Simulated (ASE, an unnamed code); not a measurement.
## Random fluorite-type alloy of CaF2 and CdF2 (96 atoms): a short ab initio trajectory

How do the atoms of random fluorite-type alloy of CaF2 and CdF2 (96 atoms) move, and what local order do they keep?

Main program and level: unnamed code; Kohn-Sham DFT, PBE, PAW (set soft_2), plane waves.

## (1) Starting point

The cell holds 96 atoms: 28 Ca, 64 F and 4 Cd. Cell: a = 10.908 Å, b = 10.908 Å, c = 10.908 Å, α = 90.0°, β = 90.0°, γ = 90.0°. It derives from CaF2 (fluorite-type) and CdF2, repeated 2×2×2. Fluorite-type CaF2, 2 x 2 x 2 conventional cells, 4 of 32 Ca sites given to Cd at random (x = 0.125), lattice by Vegard's rule (a = 5.454 Å); every coordinate displaced by a Gaussian of 0.09 Å.

Before any run, some limits are plain. The host structure and its lattice constant were typed by rule, without a check against the phase diagram. The Brillouin zone is sampled at Γ only, in a cell whose shortest periodic width is 11 Å.

## (2) Dynamics started at 900 K

A Langevin thermostat couples each atom to a heat bath, at the price of damped dynamics. The time step is 1.0 fs.

The input, input.yaml:

```yaml
crystal:
  lattice:
    - [10.9078, 0.0, 0.0]
    - [0.0, 10.9078, 0.0]
    - [0.0, 0.0, 10.9078]
  atoms:
    - { symbol: Ca, position: [0.99783, 0.99579, 0.99435] }
    - { symbol: F, position: [0.12149, 0.12206, 0.12149] }
    - { symbol: F, position: [0.36891, 0.37627, 0.37206] }
    - { symbol: Ca, position: [0.99107, 0.24036, 0.23879] }
    - { symbol: F, position: [0.14016, 0.37774, 0.38027] }
    - { symbol: F, position: [0.36476, 0.1243, 0.14666] }
    - { symbol: Ca, position: [0.25046, 0.00269, 0.24396] }
    - { symbol: F, position: [0.39038, 0.1281, 0.3625] }
    - { symbol: F, position: [0.12033, 0.38617, 0.1299] }
    - { symbol: Ca, position: [0.25598, 0.24726, 0.98745] }
    - { symbol: F, position: [0.36769, 0.36032, 0.12771] }
    - { symbol: F, position: [0.11484, 0.11492, 0.37951] }
    - { symbol: Ca, position: [0.00576, 0.01053, 0.50083] }
    - { symbol: F, position: [0.13184, 0.1279, 0.62748] }
    - { symbol: F, position: [0.36187, 0.36522, 0.88158] }
    - { symbol: Ca, position: [0.00687, 0.24084, 0.76357] }
    - { symbol: F, position: [0.11577, 0.36651, 0.87479] }
    - { symbol: F, position: [0.37137, 0.11478, 0.62486] }
    - { symbol: Ca, position: [0.2495, 0.01201, 0.75574] }
    - { symbol: F, position: [0.37975, 0.11988, 0.87971] }
    - { symbol: F, position: [0.13227, 0.37534, 0.62427] }
    - { symbol: Ca, position: [0.24369, 0.25465, 0.50402] }
    - { symbol: F, position: [0.36792, 0.37833, 0.62572] }
    - { symbol: F, position: [0.12785, 0.11574, 0.88739] }
    - { symbol: Ca, position: [0.99983, 0.50107, 0.99978] }
    - { symbol: F, position: [0.13424, 0.62655, 0.12432] }
    - { symbol: F, position: [0.36602, 0.87568, 0.38023] }
    - { symbol: Ca, position: [0.00969, 0.74152, 0.26107] }
    - { symbol: F, position: [0.12277, 0.87318, 0.35773] }
    - { symbol: F, position: [0.36549, 0.61169, 0.12315] }
    - { symbol: Ca, position: [0.2447, 0.505, 0.24595] }
    - { symbol: F, position: [0.36754, 0.62878, 0.37719] }
    - { symbol: F, position: [0.12423, 0.88928, 0.1138] }
    - { symbol: Ca, position: [0.25768, 0.75695, 0.99985] }
    - { symbol: F, position: [0.36846, 0.86658, 0.11473] }
    - { symbol: F, position: [0.1149, 0.64786, 0.36897] }
    - { symbol: Cd, position: [0.00283, 0.49255, 0.49128] }
    - { symbol: F, position: [0.13206, 0.62357, 0.61966] }
    - { symbol: F, position: [0.37563, 0.85958, 0.88015] }
    - { symbol: Cd, position: [0.99788, 0.74324, 0.75953] }
    - { symbol: F, position: [0.13079, 0.87736, 0.86097] }
    - { symbol: F, position: [0.38578, 0.63716, 0.61783] }
    - { symbol: Ca, position: [0.24977, 0.50075, 0.74199] }
    - { symbol: F, position: [0.37553, 0.63608, 0.8702] }
    - { symbol: F, position: [0.13788, 0.88335, 0.62396] }
    - { symbol: Ca, position: [0.25376, 0.75571, 0.49463] }
    - { symbol: F, position: [0.3723, 0.88184, 0.63619] }
    - { symbol: F, position: [0.11471, 0.61308, 0.87494] }
    - { symbol: Ca, position: [0.49672, 0.00657, 0.99869] }
    - { symbol: F, position: [0.62038, 0.12588, 0.12758] }
    - { symbol: F, position: [0.87142, 0.3978, 0.36871] }
    - { symbol: Ca, position: [0.49964, 0.24062, 0.25279] }
    - { symbol: F, position: [0.6209, 0.36886, 0.37544] }
    - { symbol: F, position: [0.87635, 0.12553, 0.13094] }
    - { symbol: Ca, position: [0.7439, 0.99808, 0.24214] }
    - { symbol: F, position: [0.86029, 0.12216, 0.37714] }
    - { symbol: F, position: [0.63177, 0.37305, 0.12572] }
    - { symbol: Ca, position: [0.74971, 0.23658, 0.99846] }
    - { symbol: F, position: [0.87485, 0.36182, 0.11669] }
    - { symbol: F, position: [0.61241, 0.12314, 0.36815] }
    - { symbol: Ca, position: [0.49618, 0.99812, 0.50349] }
    - { symbol: F, position: [0.61603, 0.10347, 0.63734] }
    - { symbol: F, position: [0.8781, 0.36122, 0.89008] }
    - { symbol: Ca, position: [0.50771, 0.23959, 0.73421] }
    - { symbol: F, position: [0.63756, 0.36723, 0.87617] }
    - { symbol: F, position: [0.87734, 0.12511, 0.62402] }
    - { symbol: Ca, position: [0.74702, 0.99731, 0.74834] }
    - { symbol: F, position: [0.87416, 0.13199, 0.87111] }
    - { symbol: F, position: [0.61048, 0.36497, 0.63054] }
    - { symbol: Ca, position: [0.74847, 0.2602, 0.48453] }
    - { symbol: F, position: [0.8871, 0.35933, 0.62495] }
    - { symbol: F, position: [0.62557, 0.12225, 0.86559] }
    - { symbol: Cd, position: [0.50322, 0.50059, 0.99208] }
    - { symbol: F, position: [0.62596, 0.60881, 0.14379] }
    - { symbol: F, position: [0.86593, 0.86141, 0.37674] }
    - { symbol: Ca, position: [0.50157, 0.74964, 0.2424] }
    - { symbol: F, position: [0.64157, 0.88359, 0.38453] }
    - { symbol: F, position: [0.86694, 0.62233, 0.13263] }
    [... 12 atom lines left out ...]
    - { symbol: Ca, position: [0.75942, 0.50497, 0.75304] }
    - { symbol: F, position: [0.86935, 0.62683, 0.88031] }
    - { symbol: F, position: [0.62566, 0.88555, 0.61252] }
    - { symbol: Ca, position: [0.75454, 0.75079, 0.49065] }
    - { symbol: F, position: [0.87039, 0.87526, 0.6224] }
    - { symbol: F, position: [0.62959, 0.61927, 0.87473] }
kpoints:
  mp_grid: { grid: [1, 1, 1] }
hamiltonian:
  xc: pbe
scf:
  occupations: { method: fermi_dirac, width: 0.078 }
output:
  forces: true
  stress: true
md:
  timestep: 1.0
  n_steps: 63
  ensemble: nvt_langevin
  temperature: 900
  initial_velocities: maxwell_boltzmann
  seed: 2796
```

Launch:

```
$ dft run input.yaml --threads 4 --pin off --max-ram 8192MiB --backend cpu --events-out ev --progress --plain --runs-dir out
```

Numbers of over 12 decimals in the logs are rounded to 6 here.

Output:

```text
Warning: md: disabling space-group detection — thermal motion breaks the input geometry's symmetry, so no spatial operation reduces the k-mesh or symmetrises the density; time reversal is kept, so that k and −k are solved as one point where they differ and the mesh holds both, and exact exchange and, on two spinor components, a DFT+U term hold to it where the run has them: [...]
Warning: output.stress: scf.convergence.dr2_threshold = 9.6e-8 eV (the default of an md: trajectory) is looser than the 9.6e-9 eV advised for a printed stress (1e-10 eV for each atom of the cell: 96). What an SCF threshold leaves in a stress goes as its square root, and in the free energy as the threshold itself, and one threshold admits the most on a small cell: [...]
Engine: dft, aarch64-unknown-linux-gnu
Pseudopotentials: kind: paw
Pseudopotential: Ca, paw, valence charge 10, recommended cutoff 420 eV (normal), Ca.paw
Pseudopotential: F, paw, valence charge 7, recommended cutoff 420 eV (normal), F.paw
Pseudopotential: Cd, paw, valence charge 20, recommended cutoff 420 eV (normal), Cd.paw
Functional definition: PBE
  parameter kappa = 0.804
  parameter beta = 0.066725
  exchange = pbe_x(kappa = kappa, mu = beta*pi^2/3)
  correlation = pbe_c(beta = beta)
Crystal: 96 atoms, lattice volume = 1297.811 Å³
Basis set: ecut = 420 eV, 25413 PW (Γ), exchange–correlation on 150×150×150 points (8 copies of the dense FFT grid, shifted against one another)
Bands: 500, of which v1, the nominal top of the filled ones, is band 404 counted from 1 (403 counted from 0)
Symmetry: 1 space group operations
k-points: 1
Non-local potential: Ca, projectors of the file, l = 0: 3, l = 1: 2, l = 2: 2
Non-local potential: F, projectors of the file, l = 0: 2, l = 1: 2, l = 2: 1
Non-local potential: Cd, projectors of the file, l = 0: 3, l = 1: 2, l = 2: 2, l = 3: 1
PAW form: soft (Blöchl's): semilocal exchange-correlation on the pseudo side does not see the compensation charge
PAW one-centre angular grid: Ca, 110 points (default); XC on 64 Gauss nodes
PAW one-centre angular grid: F, 110 points (default); XC on 64 Gauss nodes
PAW one-centre angular grid: Cd, 590 points (default); XC on 64 Gauss nodes
Initial density: superposition of atomic densities (neutral atoms: chi_scale 0, normalization atom), corrected by the library's trained network
Initial wavefunctions: pseudopotential atomic-orbital guess
Functional: x = pbe(κ = 0.804, μ = 0.219515), c = pbe(β = 0.066725)
SCF iter   1: F=—  HF=-135795.318676 eV  |F-HF|=—  |Δ(HF+E_count)|=         —  Δρ=1.08e-3  dr2=1.67e-2  ethr=1.77e-3  ⟨swp⟩=6.0  Hψ=1938  notcnv=0  defer=83
preconditioner: auto → Resta (q_TF=auto, 2.521 Å⁻¹)  ε∞=3.5  [insulator: Δε(μ)=4.505 eV  Ē_g=17.559 eV  σ=0.078 eV  W_gap=1.00  n_scr=364 (ndim 8)  ℏωp=27.7 eV  f_vac=0.121  D(μ)=0.00/eV (n_scr^D=0)  ε∞_Penn≈3.5]
SCF iter   2: F=—  HF=-135795.326617 eV  |F-HF|=—  |Δ(HF+E_count)|=   7.94e-3  Δρ=5.54e-4  dr2=4.64e-3  ethr=2.06e-6  ⟨swp⟩=3.0  Hψ=963  notcnv=0  defer=88
SCF iter   3: F=—  HF=-135795.328265 eV  |F-HF|=—  |Δ(HF+E_count)|=   1.65e-3  Δρ=2.38e-4  dr2=1.64e-3  ethr=5.74e-7  ⟨swp⟩=2.0  Hψ=768  notcnv=0  defer=88
SCF iter   4: F=—  HF=-135795.328539 eV  |F-HF|=—  |Δ(HF+E_count)|=   2.74e-4  Δρ=7.04e-5  dr2=6.95e-5  ethr=2.03e-7  ⟨swp⟩=2.0  Hψ=618  notcnv=0  defer=88
SCF iter   5: F=—  HF=-135795.324395 eV  |F-HF|=—  |Δ(HF+E_count)|=   4.14e-3  Δρ=4.44e-5  dr2=1.72e-5  ethr=8.61e-9  ⟨swp⟩=2.0  Hψ=768  notcnv=0  defer=88
SCF iter   6: F=—  HF=-135795.324401 eV  |F-HF|=—  |Δ(HF+E_count)|=   6.07e-6  Δρ=1.96e-5  dr2=3.17e-6  ethr=2.13e-9  ⟨swp⟩=2.0  Hψ=768  notcnv=0  defer=88
SCF iter   7: F=—  HF=-135795.324402 eV  |F-HF|=—  |Δ(HF+E_count)|=   9.59e-7  Δρ=4.18e-6  dr2=2.11e-7  ethr=3.92e-10  ⟨swp⟩=2.0  Hψ=766  notcnv=0  defer=88
SCF iter   8: F=-135795.324402 eV  HF=-135795.324402 eV  |F-HF|=1.06e-8  |Δ(HF+E_count)|=   3.13e-7  Δρ=2.86e-6  dr2=6.94e-8  ethr=1.19e-11  ⟨swp⟩=4.0  Hψ=1481  notcnv=0
SCF 1 converged in 8 iterations: F = -135795.324402 eV  dr2 = 6.94e-8
  greatest PAW one-centre occupation: 1.000 electrons in one spin orbital (limit 2), on the Cd atom at site 81 (counted from 0), in its partial waves of l = 1
md step     0: t =     0.00 fs  T =   890.6 K  F+E_penalty+E_count = -135795.32440225 eV  E_kin = 11.051730 eV  P_inst = 6.0846 GPa  (8 SCF iters)
[... from here on, the SCF cycles and remarks between the steps are left out ...]
md step     1: t =     1.00 fs  T =   872.2 K  F+E_penalty+E_count = -135795.32563651 eV  E_kin = 10.823036 eV  P_inst = 6.0720 GPa  (8 SCF iters)
md step     2: t =     2.00 fs  T =   887.6 K  F+E_penalty+E_count = -135795.33487146 eV  E_kin = 11.014090 eV  P_inst = 6.0917 GPa  (8 SCF iters)
md step     3: t =     3.00 fs  T =   859.2 K  F+E_penalty+E_count = -135795.35086024 eV  E_kin = 10.662373 eV  P_inst = 6.0642 GPa  (8 SCF iters)
md step     4: t =     4.00 fs  T =   871.5 K  F+E_penalty+E_count = -135795.37959258 eV  E_kin = 10.814336 eV  P_inst = 6.0725 GPa  (8 SCF iters)
md step     5: t =     5.00 fs  T =   840.2 K  F+E_penalty+E_count = -135795.42185772 eV  E_kin = 10.425864 eV  P_inst = 6.0306 GPa  (5 SCF iters)
md step     6: t =     6.00 fs  T =   852.6 K  F+E_penalty+E_count = -135795.47896084 eV  E_kin = 10.579597 eV  P_inst = 6.0267 GPa  (5 SCF iters)
md step     7: t =     7.00 fs  T =   849.6 K  F+E_penalty+E_count = -135795.54701049 eV  E_kin = 10.542385 eV  P_inst = 6.0013 GPa  (5 SCF iters)
md step     8: t =     8.00 fs  T =   842.9 K  F+E_penalty+E_count = -135795.61320206 eV  E_kin = 10.459602 eV  P_inst = 5.9700 GPa  (5 SCF iters)
md step     9: t =     9.00 fs  T =   846.2 K  F+E_penalty+E_count = -135795.68016071 eV  E_kin = 10.499959 eV  P_inst = 5.9474 GPa  (5 SCF iters)
md step    10: t =    10.00 fs  T =   844.8 K  F+E_penalty+E_count = -135795.75929114 eV  E_kin = 10.483704 eV  P_inst = 5.9143 GPa  (8 SCF iters)
md step    11: t =    11.00 fs  T =   864.0 K  F+E_penalty+E_count = -135795.84306404 eV  E_kin = 10.721313 eV  P_inst = 5.8977 GPa  (5 SCF iters)
md step    12: t =    12.00 fs  T =   853.9 K  F+E_penalty+E_count = -135795.92601400 eV  E_kin = 10.595661 eV  P_inst = 5.8505 GPa  (5 SCF iters)
md step    13: t =    13.00 fs  T =   849.0 K  F+E_penalty+E_count = -135796.00046748 eV  E_kin = 10.534634 eV  P_inst = 5.8129 GPa  (5 SCF iters)
md step    14: t =    14.00 fs  T =   856.2 K  F+E_penalty+E_count = -135796.06266318 eV  E_kin = 10.624266 eV  P_inst = 5.7935 GPa  (5 SCF iters)
md step    15: t =    15.00 fs  T =   872.7 K  F+E_penalty+E_count = -135796.10932244 eV  E_kin = 10.829453 eV  P_inst = 5.7892 GPa  (5 SCF iters)
md step    16: t =    16.00 fs  T =   893.4 K  F+E_penalty+E_count = -135796.13308143 eV  E_kin = 11.085577 eV  P_inst = 5.7944 GPa  (5 SCF iters)
md step    17: t =    17.00 fs  T =   897.6 K  F+E_penalty+E_count = -135796.13330340 eV  E_kin = 11.138376 eV  P_inst = 5.7876 GPa  (5 SCF iters)
md step    18: t =    18.00 fs  T =   894.5 K  F+E_penalty+E_count = -135796.10818025 eV  E_kin = 11.100297 eV  P_inst = 5.7798 GPa  (5 SCF iters)
md step    19: t =    19.00 fs  T =   874.5 K  F+E_penalty+E_count = -135796.05691443 eV  E_kin = 10.851930 eV  P_inst = 5.7624 GPa  (5 SCF iters)
md step    20: t =    20.00 fs  T =   864.1 K  F+E_penalty+E_count = -135795.98498752 eV  E_kin = 10.722745 eV  P_inst = 5.7616 GPa  (8 SCF iters)
md step    21: t =    21.00 fs  T =   882.7 K  F+E_penalty+E_count = -135795.88921371 eV  E_kin = 10.953957 eV  P_inst = 5.7968 GPa  (5 SCF iters)
md step    22: t =    22.00 fs  T =   874.7 K  F+E_penalty+E_count = -135795.76098374 eV  E_kin = 10.853583 eV  P_inst = 5.8139 GPa  (5 SCF iters)
md step    23: t =    23.00 fs  T =   850.0 K  F+E_penalty+E_count = -135795.60938835 eV  E_kin = 10.547747 eV  P_inst = 5.8203 GPa  (5 SCF iters)
[...]
md step    56: t =    56.00 fs  T =   711.7 K  F+E_penalty+E_count = -135793.26357728 eV  E_kin = 8.830899 eV  P_inst = 6.8015 GPa  (5 SCF iters)
md step    57: t =    57.00 fs  T =   700.1 K  F+E_penalty+E_count = -135793.28665752 eV  E_kin = 8.687392 eV  P_inst = 6.8020 GPa  (5 SCF iters)
md step    58: t =    58.00 fs  T =   677.6 K  F+E_penalty+E_count = -135793.30994279 eV  E_kin = 8.407869 eV  P_inst = 6.7893 GPa  (5 SCF iters)
md step    59: t =    59.00 fs  T =   703.2 K  F+E_penalty+E_count = -135793.33927639 eV  E_kin = 8.725518 eV  P_inst = 6.8233 GPa  (5 SCF iters)
md step    60: t =    60.00 fs  T =   691.7 K  F+E_penalty+E_count = -135793.38015268 eV  E_kin = 8.583291 eV  P_inst = 6.8143 GPa  (8 SCF iters)
md step    61: t =    61.00 fs  T =   708.4 K  F+E_penalty+E_count = -135793.43127512 eV  E_kin = 8.790345 eV  P_inst = 6.8283 GPa  (5 SCF iters)
md step    62: t =    62.00 fs  T =   697.7 K  F+E_penalty+E_count = -135793.47928046 eV  E_kin = 8.657856 eV  P_inst = 6.8138 GPa  (5 SCF iters)
md step    63: t =    63.00 fs  T =   698.1 K  F+E_penalty+E_count = -135793.51757342 eV  E_kin = 8.663173 eV  P_inst = 6.8109 GPa  (8 SCF iters)
SCF converged after 8 iterations
Free energy (F): -135793.517573 eV
Harris-Foulkes:  -135793.517573 eV  (|F-HF|=1.20e-8)
Internal energy: -135793.517573 eV  (E = F + TS)
E sigma→0 (E₀):  -135793.517573 eV
Fermi energy:    6.880127 eV
--- Per-component energies (eV) ---
  E_band       = -7245.117002
  E_kinetic    = 23146.629209
  E_local      = -71951.422240  (includes V_loc(G=0)·N_el)
  E_nonlocal   = 6628.415435
  E_hartree    = 27736.461494
  E_xc         = -9722.370116
  E_vxc        = -12311.281203  (∫ρ·V_xc dr)
  E_paw        = -53225.846883  (= ΣΔE_a)
  E_vpaw       = -8230.512806  (= ΣTr[D̂ρ^β])
  E_aug_tail   = 0.132398  (compensation charges beyond the density's cutoff)
  E_ewald      = -58405.516871
  E_smearing   = -0.000000  (= −TS)
  E_closure    = -0.000000  (closes the sum)
  Σ components = -135793.517573   (vs F -135793.517573, Δ=0.00e0)
--- Forces (eV/Å), atoms counted from 1 ---
  atom   1  Ca    -0.40185535     0.97191365    -0.64624118
  atom   2  F     -0.32263156    -1.29584389     0.06691098
  atom   3  F     -1.39498394     0.58293103     0.66922930
  atom   4  Ca     0.00736202     0.18080057     0.32338231
  atom   5  F      1.08617471    -0.61902175    -0.37744104
  atom   6  F      0.79987598    -0.28391069     1.02704849
  atom   7  Ca     0.64705829     0.89729376    -0.43558890
  atom   8  F      0.23285102     0.26038790    -0.16157405
  atom   9  F      0.63883925    -0.55765659     0.40311680
  atom  10  Ca     0.64521192     1.51379462    -0.43386594
  atom  11  F     -0.48197042     0.02005906     0.02818587
  atom  12  F     -0.38537548    -0.72020058     0.21862336
  atom  13  Ca     0.68177888    -0.21379411     0.34521781
  atom  14  F      0.92003949    -0.27322581    -0.55659875
[...]
atom  95  F     -0.28772614     1.54959703     0.41370954
  atom  96  F     -0.13860539    -0.18084386     0.67731154
  max |Σ_I F_I| component: 4.20e-5 eV/Å
--- Stress (GPa, compression-positive) ---
        6.480414      -0.175234       0.474214
       -0.175234       5.878106      -0.729026
        0.474214      -0.729026       5.935218
  P = ⅓ Tr σ = 6.0979 GPa (60.979 kbar)
--- MD trajectory: 63 steps, t = 0.0 → 63.0 fs ---
  final state: T = 698.1 K   F+E_penalty+E_count = -135793.51757342 eV   E_kin = 8.663173 eV
```

Run time: 15 min. Hardware: 4 threads of Arm Neoverse V2, shared host; peak memory 2.1 GiB.

The program notes that the SCF threshold is loose for the stress and it switched symmetry off.

The trajectory, sampled:

```csv
time (fs),T (K),potential (meV/atom)
0.0,891,0.0
4.0,871,-0.6
8.0,843,-3.0
13.0,849,-7.0
17.0,898,-8.4
21.0,883,-5.9
25.0,775,0.7
29.0,685,9.9
34.0,593,19.6
38.0,606,24.3
42.0,586,26.0
46.0,609,25.4
50.0,657,23.6
55.0,698,21.7
59.0,703,20.7
63.0,698,18.8
```

Mean square displacement from the first frame to the last: Ca 0.058 Å², F 0.12 Å², Cd 0.032 Å².

The mean square displacement by time lag:

```csv
time lag (fs),Ca (Å²),Cd (Å²),F (Å²)
1.0,3.5e-5,1.3e-5,1.1e-4
2.0,1.4e-4,5.0e-5,4.2e-4
3.0,3.1e-4,1.1e-4,9.5e-4
4.0,5.6e-4,1.9e-4,0.00168
7.0,0.00166,5.8e-4,0.00501
8.0,0.00216,7.5e-4,0.00649
10.0,0.00331,0.00115,0.00994
11.0,0.00397,0.00138,0.0119
12.0,0.00469,0.00163,0.0140
13.0,0.00545,0.00190,0.0162
15.0,0.00712,0.00249,0.0210
17.0,0.00896,0.00316,0.0262
19.0,0.0110,0.00391,0.0318
20.0,0.0120,0.00431,0.0346
21.0,0.0131,0.00473,0.0375
22.0,0.0142,0.00517,0.0404
24.0,0.0166,0.00610,0.0464
25.0,0.0178,0.00659,0.0493
28.0,0.0215,0.00817,0.0582
29.0,0.0227,0.00873,0.0611
30.0,0.0240,0.00930,0.0640
32.0,0.0266,0.0105,0.0696
```

Over the second half of 63 fs the temperature averages 644 K, rising from about 599 to 699 K (means over the first and last quarter of that half). From first frame to last F has the largest mean square displacement, 0.12 Å² at the end; the farthest move is 0.76 Å. The mean temperature of 644 K lies well off the 900 K of the input, so the thermostat hasn't yet brought the run to equilibrium. The run spans 0.06 ps, too short for its means to be equilibrium values.

(Continued in part 2 of 2.)

[Logs are printed without paths, hosts, clocks, repeated set-up lines and the standing remarks that a program may print on its own settings, such as how far it seeks lower states.]

[Hosts, paths, dates, database ids (printed as entryN), source tags and the programs' standing remarks are cut or masked in the printed files.]
